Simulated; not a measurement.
## TiSeS monolayer, Janus: optical mode 4 A1 against strain, fitted and tested on a withheld row

System: TiSeS monolayer, Janus, 1 Ti, 1 S and 1 Se in the cell. From the study “TiSeS monolayer, Janus under biaxial strain in the plane of the sheet”.

Method: DFT PBEsol, scalar-relativistic, plane waves, PAW; PAW set soft_1. Settings shared by all rows: cutoff 420 eV. These are harmonic frequencies at zero temperature: anharmonic shifts, linewidths and thermal expansion are left out. The starting cell was built on a prototype and not taken from a measurement. The PAW files were made for PBE; the program adapts parts of them to the functional of the run, but their partial waves stay those of PBE, an approximation that was not tested in this session. Only the zone centre was solved, so an instability at another wavevector cannot show here.

Optical modes are counted from below at rest and tracked from member to member by their patterns, and modes that stay within 0.3 cm⁻¹ of each other stand once; labels, where given, are those at rest; the cell is clamped and the atoms are relaxed; all runs use 15×15×1 k points and Methfessel-Paxton smearing of 0.2 eV.

Results; the value marked ? is withheld:

```
strain (%)  optical mode 4 A1 (cm⁻¹)
        -3                    397.16
        -2                    388.67
        -1                    379.87
         0                    370.87
         1                    361.86
         2                    353.03
         3                    344.45
         4                         ?
         5                    327.36
```

Q: Fit the rows given and predict the optical mode 4 A1 at strain = 4 %.

**Law.** A mode that keeps its pattern shifts smoothly with strain, linearly at first; a cubic holds the slope and its change. In symbols, ω = c0 + c1 x + c2 x² + c3 x³, x in %, with optical mode 4 A1 in cm⁻¹.

**Fit.** Least squares on 8 rows gives c0 = 370.902, c1 = -8.9277, c2 = -0.015738 and c3 = 0.012182.

```
strain (%)  computed      fit  computed − fit
        -3    397.16  397.215          -0.055
        -2    388.67  388.597           0.073
        -1    379.87  379.802           0.068
         0    370.87  370.902          -0.032
         1    361.86  361.971          -0.111
         2    353.03  353.081          -0.051
         3    344.45  344.306           0.144
         5    327.36  327.393          -0.033
```

At zero strain the mode shifts by -8.93 cm⁻¹, or -2.41 %, for each percent of strain.

**Prediction.** At strain = 4 % the law predicts 335.719 cm⁻¹. The computed value is 335.89 cm⁻¹, 0.171 above the prediction (0.1 % of it). The row lies between fitted rows, so this is an interpolation. The miss is 2.1 times the rms residual of the fit, 0.080.

Wall times in the study that this comes from, which may hold more runs than are used here (PBEsol, TiSeS, 3 atoms, cutoff 420 eV), all on 8 threads of Intel Xeon Platinum 8581C at 2.10GHz (Emerald Rapids), shared host:

| run | k-mesh | runs | wall time |
| --- | --- | --- | --- |
| cell relaxation | 6×6×1 | 1 | 5.2 s |
| cell relaxation | 15×15×1 | 2 | 8.9 to 11 s each |
| DFPT phonons | 15×15×1 | 9 | 34 to 46 s each |
| relaxation of atoms | 15×15×1 | 8 | 8.9 to 11 s each |

[Logs are printed without paths, hosts, clocks, repeated set-up lines and the standing remarks that a program may print on its own settings, such as how far it seeks lower states.]

[Hosts, paths, dates, database ids (printed as entryN), source tags and the programs' standing remarks are cut or masked in the printed files.]
